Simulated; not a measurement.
# 5-layer 1T-PbCl2 (AA) in a perpendicular field

What dipole does a perpendicular field induce in the 5-layer 1T-PbCl2 (AA), and does the gap follow? A positive field points along +c.

Program: an electronic-structure code. Level of theory: plane-wave DFT, PBE-D3(BJ), built-in PAW. Results are calculated unless marked as measured.

This is a report of a sequence of runs, with most program output left out.

## Step 1: Starting point

The cell holds 15 atoms: 10 Cl and 5 Pb. Its edges and angles: a = 3.375 Å, b = 3.375 Å, c = 84.772 Å, α = 90.0°, β = 90.0°, γ = 120.0°. Regions: layer 1: 1T-PbCl2, 3 atoms (2 Cl and 1 Pb); layer 2: 1T-PbCl2, 3 atoms (2 Cl and 1 Pb); layer 3: 1T-PbCl2, 3 atoms (2 Cl and 1 Pb); layer 4: 1T-PbCl2, 3 atoms (2 Cl and 1 Pb); layer 5: 1T-PbCl2, 3 atoms (2 Cl and 1 Pb). Vacuum lies along c.

## Step 2: Relaxation

The starting cell is a guess, so the in-plane lattice and the atoms are relaxed first, with the slab cut off from its images along the normal.

input.yaml

```yaml
crystal:
  lattice:
    - [3.374642, 0.0, 0.0]
    - [-1.687321, 2.9225257007, 0.0]
    - [0.0, 0.0, 84.771556442]
  atoms:
    - { symbol: Cl, position: [0.6666666667, 0.3333333333, 0.3415060572] }
    - { symbol: Pb, position: [0.0, 0.0, 0.3585772979] }
    - { symbol: Cl, position: [0.3333333333, 0.6666666667, 0.3756485386] }
    - { symbol: Cl, position: [0.6666666667, 0.3333333333, 0.4122174083] }
    - { symbol: Pb, position: [0.0, 0.0, 0.429288649] }
    - { symbol: Cl, position: [0.3333333333, 0.6666666667, 0.4463598896] }
    - { symbol: Cl, position: [0.6666666667, 0.3333333333, 0.4829287593] }
    - { symbol: Pb, position: [0.0, 0.0, 0.5] }
    - { symbol: Cl, position: [0.3333333333, 0.6666666667, 0.5170712407] }
    - { symbol: Cl, position: [0.6666666667, 0.3333333333, 0.5536401104] }
    - { symbol: Pb, position: [0.0, 0.0, 0.570711351] }
    - { symbol: Cl, position: [0.3333333333, 0.6666666667, 0.5877825917] }
    - { symbol: Cl, position: [0.6666666667, 0.3333333333, 0.6243514614] }
    - { symbol: Pb, position: [0.0, 0.0, 0.6414227021] }
    - { symbol: Cl, position: [0.3333333333, 0.6666666667, 0.6584939428] }
  periodic: [true, true, false]
kpoints:
  mp_grid: { grid: [12, 12, 1] }
hamiltonian:
  xc: pbe
  dispersion: d3bj
scf:
  occupations: { method: fermi_dirac, width: 0.05 }
  convergence: { dr2_threshold: 1.0e-09 }
relax:
  f_tol: 0.004
  max_steps: 90
  cell: {}
output:
  write_potential: true
  write_density: true
  volumetric_format: npy
```

Run with:

```bash
> dft run input.yaml --threads 4 --pin off --max-ram 8192MiB --backend cpu --events-out ev --progress --plain --runs-dir out
```

Wall time 12 min (4 threads of Arm Neoverse V1, shared host); peak memory 3.8 GiB; 46 min of CPU time.

Relaxation path:

| step | energy less that of the first step (eV) | largest force component (eV/Å) | volume (Å³) |
| --- | --- | --- | --- |
| 1 | 0.0000 | 7.4111 | 836.06 |
| 2 | -16.8997 | 3.2147 | 905.35 |
| 3 | -22.6210 | 1.3414 | 991.82 |
| 4 | -25.0549 | 0.4845 | 1082.41 |
| 5 | -26.1937 | 0.0819 | 1177.08 |
| 6 | -26.5049 | 0.0373 | 1274.61 |
| 7 | -26.5080 | 0.0138 | 1267.21 |
| 8 | -26.5086 | 0.0023 | 1267.95 |
| 9 | -26.5090 | 0.0094 | 1267.28 |
| 10 | -26.5091 | 0.0049 | 1266.82 |
| 11 | -26.5091 | 0.0009 | 1266.66 |
| 12* | -26.8690 | 0.0016 | 1266.66 |
| 13 | -27.0168 | 0.0229 | 1318.07 |
| 14 | -27.0757 | 0.0179 | 1368.72 |
| 15 | -27.0863 | 0.0164 | 1379.22 |
| 16 | -27.0912 | 0.0398 | 1386.33 |
| 17 | -27.0918 | 0.0126 | 1389.80 |
| 18 | -27.0919 | 0.0050 | 1389.48 |
| 19 | -27.0919 | 0.0011 | 1389.48 |
| 20* | -27.0949 | 0.0011 | 1389.48 |

Relaxation steps marked * repeat the geometry before them on a plane-wave basis chosen anew for their cell, so energy and pressure can jump there.

The run keeps the 12 symmetry operations that it works with, so distortions that break them were not tested.

| cell as run | before | after | change |
| --- | --- | --- | --- |
| a (Å) | 3.375 | 4.350 | +28.9 % |
| b (Å) | 3.375 | 4.350 | +28.9 % |

The atoms that moved most (Å, along periodic axes as changes of fractional coordinates times the final cell, across vacuum about the mean position):

| atom | dx | dy | dz | length |
| --- | --- | --- | --- | --- |
| Cl3 | 0.000 | 0.000 | 0.645 | 0.645 |
| Cl13 | 0.000 | 0.000 | -0.645 | 0.645 |
| Pb14 | 0.000 | 0.000 | -0.600 | 0.600 |
| Pb2 | 0.000 | 0.000 | 0.600 | 0.600 |
| Cl1 | 0.000 | 0.000 | 0.543 | 0.543 |
| Cl15 | 0.000 | 0.000 | -0.543 | 0.543 |
| Cl6 | 0.000 | 0.000 | 0.349 | 0.349 |
| Cl10 | 0.000 | 0.000 | -0.349 | 0.349 |

This step gave:

```
gap on the k-mesh : 2.785 eV
```

The lattice constant a goes from 3.375 to 4.350 Å.

## Step 3: Atoms held, field 0, start network

A sawtooth potential applies the field, turning back in the middle of the vacuum. With the dipole correction the typed value is the field outside the slab. The induced dipole is small, so the SCF threshold is tight.

The cell differs from the one that the last finished run ended in (c 84.772 → 43.785 Å).

input.yaml

```yaml
crystal:
  lattice:
    - [4.3504710442, 0.0, 0.0]
    - [-2.1752355221, 3.7676184427, 0.0]
    - [0.0, 0.0, 43.784675918]
  atoms:
    - { symbol: Cl, position: [0.6666666667, 0.3333333333, 0.2055513673] }
    - { symbol: Pb, position: [0.0, 0.0, 0.2398859633] }
    - { symbol: Cl, position: [0.3333333333, 0.6666666667, 0.2739713825] }
    - { symbol: Cl, position: [0.6666666667, 0.3333333333, 0.3360474996] }
    - { symbol: Pb, position: [0.0, 0.0, 0.3700881847] }
    - { symbol: Cl, position: [0.3333333333, 0.6666666667, 0.4041188546] }
    - { symbol: Cl, position: [0.6666666667, 0.3333333333, 0.4659717994] }
    - { symbol: Pb, position: [0.0, 0.0, 0.5] }
    - { symbol: Cl, position: [0.3333333333, 0.6666666667, 0.5340282006] }
    - { symbol: Cl, position: [0.6666666667, 0.3333333333, 0.5958811454] }
    - { symbol: Pb, position: [0.0, 0.0, 0.6299118153] }
    - { symbol: Cl, position: [0.3333333333, 0.6666666667, 0.6639525004] }
    - { symbol: Cl, position: [0.6666666667, 0.3333333333, 0.7260286175] }
    - { symbol: Pb, position: [0.0, 0.0, 0.7601140367] }
    - { symbol: Cl, position: [0.3333333333, 0.6666666667, 0.7944486327] }
kpoints:
  mp_grid: { grid: [18, 18, 1] }
  band_path:
    path: [[0, 0, 0], [0.5, 0, 0], [0.33333333, 0.33333333, 0], [0, 0, 0]]
    npoints: 16
hamiltonian:
  xc: pbe
  dispersion: d3bj
scf:
  occupations: { method: fermi_dirac, width: 0.02585 }
  convergence: { dr2_threshold: 1.0e-10 }
efield:
  axis: 3
  dipole_correction: true
  ramp_position: 0.97
  ramp_width: 0.06
  amplitude: 0
output:
  dos: { projected: true, e_range: [-6, 5] }
  write_potential: true
  write_density: true
  volumetric_format: npy
  elf: true
```

The job ended after 2.7 min (4 threads; peak memory 3.3 GiB).

This step gave:

| Item | Value |
| --- | --- |
| dipole along the normal | -1.67e-7 e·Å |
| gap along the path | 2.785 eV |
| smallest direct gap along the path | 3.119 eV |
| ionisation energy, upper face | 7.157 eV |
| electron affinity, upper face | 4.372 eV |
| gap, the smaller of path and mesh | 2.785 eV |

The electron's electrostatic potential energy less the Fermi level oscillates, so the rows of the table below give means over windows of 5.84 Å about each position, cut where the curve ends. Its maxima inside the range that stand out by 2 % of the span (Å: eV): 13.3: 1.71, 19.1: 1.68, 24.7: 1.68, 30.5: 1.71. Its minima: 10.5: -4.33, 16.2: -4.37, 21.9: -4.37, 27.6: -4.37, 33.3: -4.33.

Running mean over a fixed 2.8 Å (it still follows the layers) of the planar mean; the ramp of the sawtooth is left out. The electron's electrostatic potential energy less the Fermi level by z; means over each step:

| z (Å) | electron's electrostatic potential energy less the Fermi level (eV) |
| --- | --- |
| 6.57 | 3.97 |
| 12.41 | -1.41 |
| 18.25 | -1.45 |
| 24.09 | -1.46 |
| 29.93 | -1.44 |
| 35.77 | 1.53 |

The density of states has structure finer than the step of the table below, so its rows give means over 0.2 eV, whole bins alone (the curve runs from -6 to 3.04 eV). Peaks (eV: height): -2.91: 42.8, -2.86: 45.5, -2.80: 39.9, -2.75: 42.8, -2.42: 38.9, -1.78: 37.6, -1.70: 41.6.

The density of states by energy, zero at the Fermi level of the run, which the smearing sets inside the gap; means over each step:

energy (eV), density of states (states/eV a cell) and a bar:
```
     -5.0        0.0 
     -4.8        0.2 
     -4.6        5.4 ####
     -4.4       13.2 ###########
     -4.2       17.9 ###############
     -4.0       20.0 ################
     -3.8       20.9 #################
     -3.6       19.6 ################
     -3.4       24.7 ####################
     -3.2       20.4 #################
     -3.0       23.6 ###################
     -2.8       36.7 ##############################
     -2.6       30.2 #########################
     -2.4       16.7 ##############
     -2.2        0.5 
     -2.0        7.5 ######
     -1.8       27.9 #######################
     -1.6       13.0 ###########
     -1.4        0.7 #
     -1.2        0.0 
     -1.0        0.0 
     -0.8        0.0 
     -0.6        0.0 
     -0.4        0.0 
     -0.2        0.0 
      0.0        0.0 
      0.2        0.0 
      0.4        0.0 
      0.6        0.0 
      0.8        0.0 
      1.0        0.0 
      1.2        0.0 
      1.4        0.3 
      1.6        1.3 #
      1.8        2.2 ##
      2.0        2.9 ##
      2.2        5.8 #####
      2.4       11.7 ##########
      2.6       10.3 ########
      2.8        7.4 ######
```

Projected DOS per atom over height of the atomic layer and energy from the Fermi level. Layers: Cl Pb Cl Cl Pb Cl Cl Pb Cl Cl Pb Cl Cl Pb Cl from below.

Ten even steps from '_' (0.00 states/eV) to '@' (3.54 states/eV), each cell a mean:
```
__==____--____--____--____==__
__==____==____==____==____==__
__..____..____..____..____..__
______________________________
______________________________
______________________________
______________________________
______________________________
______________________________
______________________________
______________________________
==..====..====..====..====..==
..__....__....__....__....__..
**__****__****__****__****__**
@@__**##__####__####__##**__@@
++..++++..++++..++++..++++..++
==..++==..====..====..==++..==
--::==--::----::----::--==::--
____......................____
______________________________
______________________________
______________________________
```
Columns: height of the atomic layer (Å) from 9 to 34.8 (not evenly spaced); rows upwards: energy from the Fermi level (eV) from -5.96 to 3.04.

The electronic bands at the labelled points (eV, zero at the Fermi level of the run, which the smearing sets inside the gap):

| point | band 67 | band 68 | band 69 | band 70 | band 71 | band 72 | band 73 | band 74 |
| --- | --- | --- | --- | --- | --- | --- | --- | --- |
| Γ | -2.13 | -1.97 | -1.84 | -1.74 | 1.37 | 1.43 | 1.51 | 1.60 |
| halfway | -1.93 | -1.82 | -1.73 | -1.67 | 2.10 | 2.16 | 2.25 | 2.35 |
| M | -1.86 | -1.83 | -1.80 | -1.76 | 2.37 | 2.39 | 2.40 | 2.42 |
| halfway | -1.74 | -1.70 | -1.65 | -1.61 | 2.77 | 2.79 | 2.82 | 2.86 |
| K | -1.70 | -1.59 | -1.48 | -1.41 | 3.38 | 3.38 | 3.45 | 3.45 |
| halfway | -1.80 | -1.77 | -1.73 | -1.71 | 2.46 | 2.52 | 2.61 | 2.69 |
| Γ | -2.13 | -1.97 | -1.84 | -1.74 | 1.37 | 1.43 | 1.51 | 1.60 |

Electrostatic potential energy in the ca plane at fractional y = 0.000, with atoms of Pb within 0.2 Å of it. With pseudopotentials it is smooth inside the atoms' cores, unlike the true potential.

Values in eV, 6 rows by 16 columns, each cell a mean:
```
  7   7   7   7   7   7   6   1 -30 -31   1   5   5  -6 -34 -22
  7   7   7   7   7   7   6   4  -5  -5   4   6   6   2  -8  -1
  7   7   7   7   7   7   6   4   4   4   4   6   6   4   4   4
  7   7   7   7   7   7   6   4   3   3   4   6   6   4   3   3
  7   7   7   7   7   7   6   3 -12 -12   3   6   5   1 -17  -6
  7   7   7   7   7   6   6   0 -32 -32   0   5   5  -9 -33 -25
```
Columns run along c (16.0 Å, from fractional 0.04 to 0.41 of the cell; values clipped at the 3rd and 97th percentile), rows up along a (4.4 Å). Atoms in or near the plane, at fractional coordinates: Pb at (0.24, 0.00), Pb at (0.37, 0.00).

ELF in the ca plane at fractional y = 0.000, with atoms of Pb within 0.2 Å of it. It is the smooth field of the valence electrons, not physical close to the nuclei.

Values, 6 rows by 16 columns, each cell a mean:
```
0.00 0.00 0.00 0.00 0.00 0.00 0.01 0.16 0.31 0.30 0.17 0.01 0.02 0.27 0.23 0.35
0.00 0.00 0.00 0.00 0.00 0.02 0.16 0.22 0.25 0.25 0.21 0.07 0.13 0.19 0.28 0.21
0.00 0.00 0.00 0.00 0.00 0.07 0.43 0.62 0.18 0.18 0.61 0.19 0.35 0.54 0.09 0.33
0.00 0.00 0.00 0.00 0.00 0.06 0.38 0.54 0.16 0.16 0.52 0.16 0.31 0.45 0.10 0.27
0.00 0.00 0.00 0.00 0.00 0.01 0.09 0.14 0.31 0.32 0.14 0.04 0.07 0.17 0.35 0.26
0.00 0.00 0.00 0.00 0.00 0.00 0.01 0.19 0.25 0.25 0.20 0.01 0.02 0.31 0.14 0.34
```
Columns run along c (16.0 Å, from fractional 0.04 to 0.41 of the cell), rows up along a (4.4 Å). Atoms in or near the plane, at fractional coordinates: Pb at (0.24, 0.00), Pb at (0.37, 0.00).

Valence density in the ca plane at fractional y = 0.000, with atoms of Pb within 0.2 Å of it. It is the smooth field of the valence electrons, not physical close to the nuclei.

Ten steps, logarithmic in the rise over the least value, from '0' (0.00 × 1e0 e/Å³) to '9' (8.96 × 1e0 e/Å³), each cell a mean:
```
00000000000000000000125899742000000013689863
00000000000000000000124676531000000012467642
00000000000000000000112333221100000011233321
00000000000000000001111111111110001111111111
00000000000000000011221111122211001222111112
00000000000000000012221101122211001222110112
00000000000000000011221111112110001121111111
00000000000000000001111222211100000111222221
00000000000000000000113455421000000012355432
00000000000000000000125788631000000013578753
00000000000000000000136899742000000014799963
```
Columns run along c (16.0 Å, from fractional 0.04 to 0.41 of the cell), rows up along a (4.4 Å). Atoms in or near the plane, at fractional coordinates: Pb at (0.24, 0.00), Pb at (0.37, 0.00).

The gap is 2.78 eV, with the valence edge 7.16 eV and the conduction edge 4.37 eV under the upper vacuum level. Spin-orbit coupling, left out in this run, matters for the bands of elements this heavy.

## Step 4: Atoms held, field 0.1 V/Å

input.yaml, as its differences from that of step 3:

```diff
@@ -37,5 +37,4 @@
   ramp_width: 0.06
-  amplitude: 0
+  amplitude: 0.1
 output:
-  dos: { projected: true, e_range: [-6, 5] }
   write_potential: true
@@ -43,2 +42 @@
   volumetric_format: npy
-  elf: true
```

Elapsed: 2.8 min, on 4 threads; peak memory 3.1 GiB; 11 min of CPU time.

The dipole is 0.178 e·Å, and the gap 2.298 eV.

## Step 5: Atoms held, field -0.1 V/Å

input.yaml, as its differences from that of step 4:

```diff
@@ -37,3 +37,3 @@
   ramp_width: 0.06
-  amplitude: 0.1
+  amplitude: -0.1
 output:
```

Wall time 2.8 min (4 threads); peak memory 3.1 GiB; 11 min of CPU time.

The dipole is -0.178 e·Å, and the gap 2.298 eV.

## Step 6: Atoms held, field 0.2 V/Å

input.yaml, as its differences from that of step 5:

```diff
@@ -37,3 +37,3 @@
   ramp_width: 0.06
-  amplitude: -0.1
+  amplitude: 0.2
 output:
```

Run time: 2.8 min. Hardware: 4 threads; peak memory 3.1 GiB; 11 min of CPU time.

The dipole is 0.355 e·Å, and the gap 1.621 eV.

## Step 7: Atoms held, field 0.3 V/Å

input.yaml, as its differences from that of step 6:

```diff
@@ -35,5 +35,5 @@
   dipole_correction: true
-  ramp_position: 0.97
-  ramp_width: 0.06
-  amplitude: 0.2
+  ramp_position: 0.9691
+  ramp_width: 0.0617
+  amplitude: 0.3
 output:
```

The job ended after 3 min (4 threads; peak memory 3.1 GiB; 12 min of CPU time).

The dipole is 0.533 e·Å, and the gap 0.920 eV.

## Step 8: Response, atoms held

This step: plane-wave DFT, PBE-D3(BJ), built-in PAW; response to a field along the normal, atoms held.

The dipoles give the slope, and the difference of two potentials shows where the field is screened.

Numbers from this step:

| Item | Value |
| --- | --- |
| equivalent conductor thickness p/(ε₀AE) | 19.61 Å |
| distance between the outer atoms | 25.78 Å |

The dipole of the cell by applied field:

| applied field (V/Å) | dipole of the cell (e·Å) |
| --- | --- |
| -0.100 | -0.178 |
| 0.000 | 0 |
| 0.100 | 0.178 |
| 0.200 | 0.355 |
| 0.300 | 0.533 |

Local field over the applied field, running mean. From the potentials at -0.1 and 0.1 V/Å; running mean over 2.8 Å. The local field over applied field by z:

z (Å), local field over applied field and a bar from the least value:
```
        5      0.998 ##############################
        6      0.983 #############################
        7      0.876 ##########################
        8      0.624 ################
        9      0.345 ######
       10      0.182 #
       11      0.185 #
       12      0.326 ######
       13      0.456 ##########
       14      0.433 ##########
       15      0.275 ####
       16      0.169 
       17      0.215 ##
       18      0.376 ########
       19      0.464 ###########
       20      0.391 ########
       21      0.227 ##
       22      0.167 
       23      0.259 ###
       24      0.420 #########
       25      0.458 ###########
       26      0.340 ######
       27      0.191 #
       28      0.179 
       29      0.312 #####
       30      0.451 ##########
       31      0.440 ##########
       32      0.288 ####
       33      0.171 
       34      0.202 #
       35      0.399 ########
       36      0.685 ###################
       37      0.913 ###########################
       38      0.989 ##############################
       39      0.999 ##############################
```

The induced electron density oscillates, so the rows of the table below give means over windows of 2 Å about each position, cut where the curve ends. Its maxima inside the range that stand out by 2 % of the span (Å: e/Å³ per V/Å): 8.2: 0.00306, 10.8: 2.8e-4, 14.0: 0.00234, 16.5: 2.7e-4, 19.7: 0.00233, 22.2: 2.8e-4, 25.4: 0.00232, 27.9: 2.8e-4, 31.1: 0.00234, 33.7: 3.2e-4. Its minima: 10.1: -3.2e-4, 12.7: -0.00234, 15.9: -2.8e-4, 18.4: -0.00232, 21.6: -2.8e-4, 24.1: -0.00233, 27.3: -2.7e-4, 29.8: -0.00234, 33.0: -2.8e-4, 35.6: -0.00306.

Electrons, planar mean, per unit field. Induced electron density against z; means over each step:

z (Å), induced electron density (e/Å³ per V/Å) and a bar from the least value:
```
        6    0.00012 ################
        8    0.00195 ##############################
       10    0.00028 #################
       12   -0.00125 #####
       14    0.00111 #######################
       16    0.00014 ################
       18   -0.00140 ###
       20    0.00138 #########################
       22   -0.00008 ##############
       24   -0.00121 #####
       26    0.00132 #########################
       28   -0.00027 ############
       30   -0.00078 ########
       32    0.00101 #######################
       34   -0.00041 ###########
       36   -0.00184 
       38   -0.00008 ##############
```

The smaller of the gaps on the path and on the k-mesh, counted as 0 under 0.03 eV. Gap against applied field:

| applied field (V/Å) | gap (eV) |
| --- | --- |
| -0.100 | 2.30 |
| 0.000 | 2.78 |
| 0.100 | 2.30 |
| 0.200 | 1.62 |
| 0.300 | 0.920 |

By hand: between -0.1 and 0.1 V/Å the dipole changes by 0.3553 e·Å, a slope of 1.776 e·Å²/V. A perfect conductor of thickness t has p = ε₀AEt, so t = 180.95 × 1.776 / 16.391 = 19.61 Å (e/ε₀ = 180.95 V·Å, A in Å²).

The induced dipole is that of a conductor 19.61 Å thick.

## Step 9: Results

- gap without field: 2.78 eV
- ionisation energy, upper face: 7.16 eV
- electron affinity, upper face: 4.37 eV
- equivalent conductor thickness, atoms held: 19.6 Å

What this shows: The induced dipole equals that of a perfect conductor 19.61 Å thick, while the outer atoms lie 25.78 Å apart; an out-of-plane ε follows only once a thickness t is chosen, by 1 − 1/ε = 19.61 Å / t. The gap goes from 2.78 eV to 0.92 eV at 0.3 V/Å. In a field the lowest empty level of a wide-gap layer can be a state in the vacuum, whose place depends on the cell. With the field reversed the gap is 2.30 eV at -0.1 V/Å. Semilocal functionals give gaps that are too small, and excitons are not included. Spin-orbit coupling is left out, which matters for the bands of elements this heavy.

[Logs are printed without paths, hosts, clocks, repeated set-up lines and the standing remarks that a program may print on its own settings, such as how far it seeks lower states.]

[Hosts, paths, dates, database ids (printed as entryN), source tags and the programs' standing remarks are cut or masked in the printed files.]

[Maps of the electrostatic potential energy from the program leave out the sawtooth potential of an applied field or a dipole correction, so their vacuum need not be flat; planar profiles and work functions include it.]
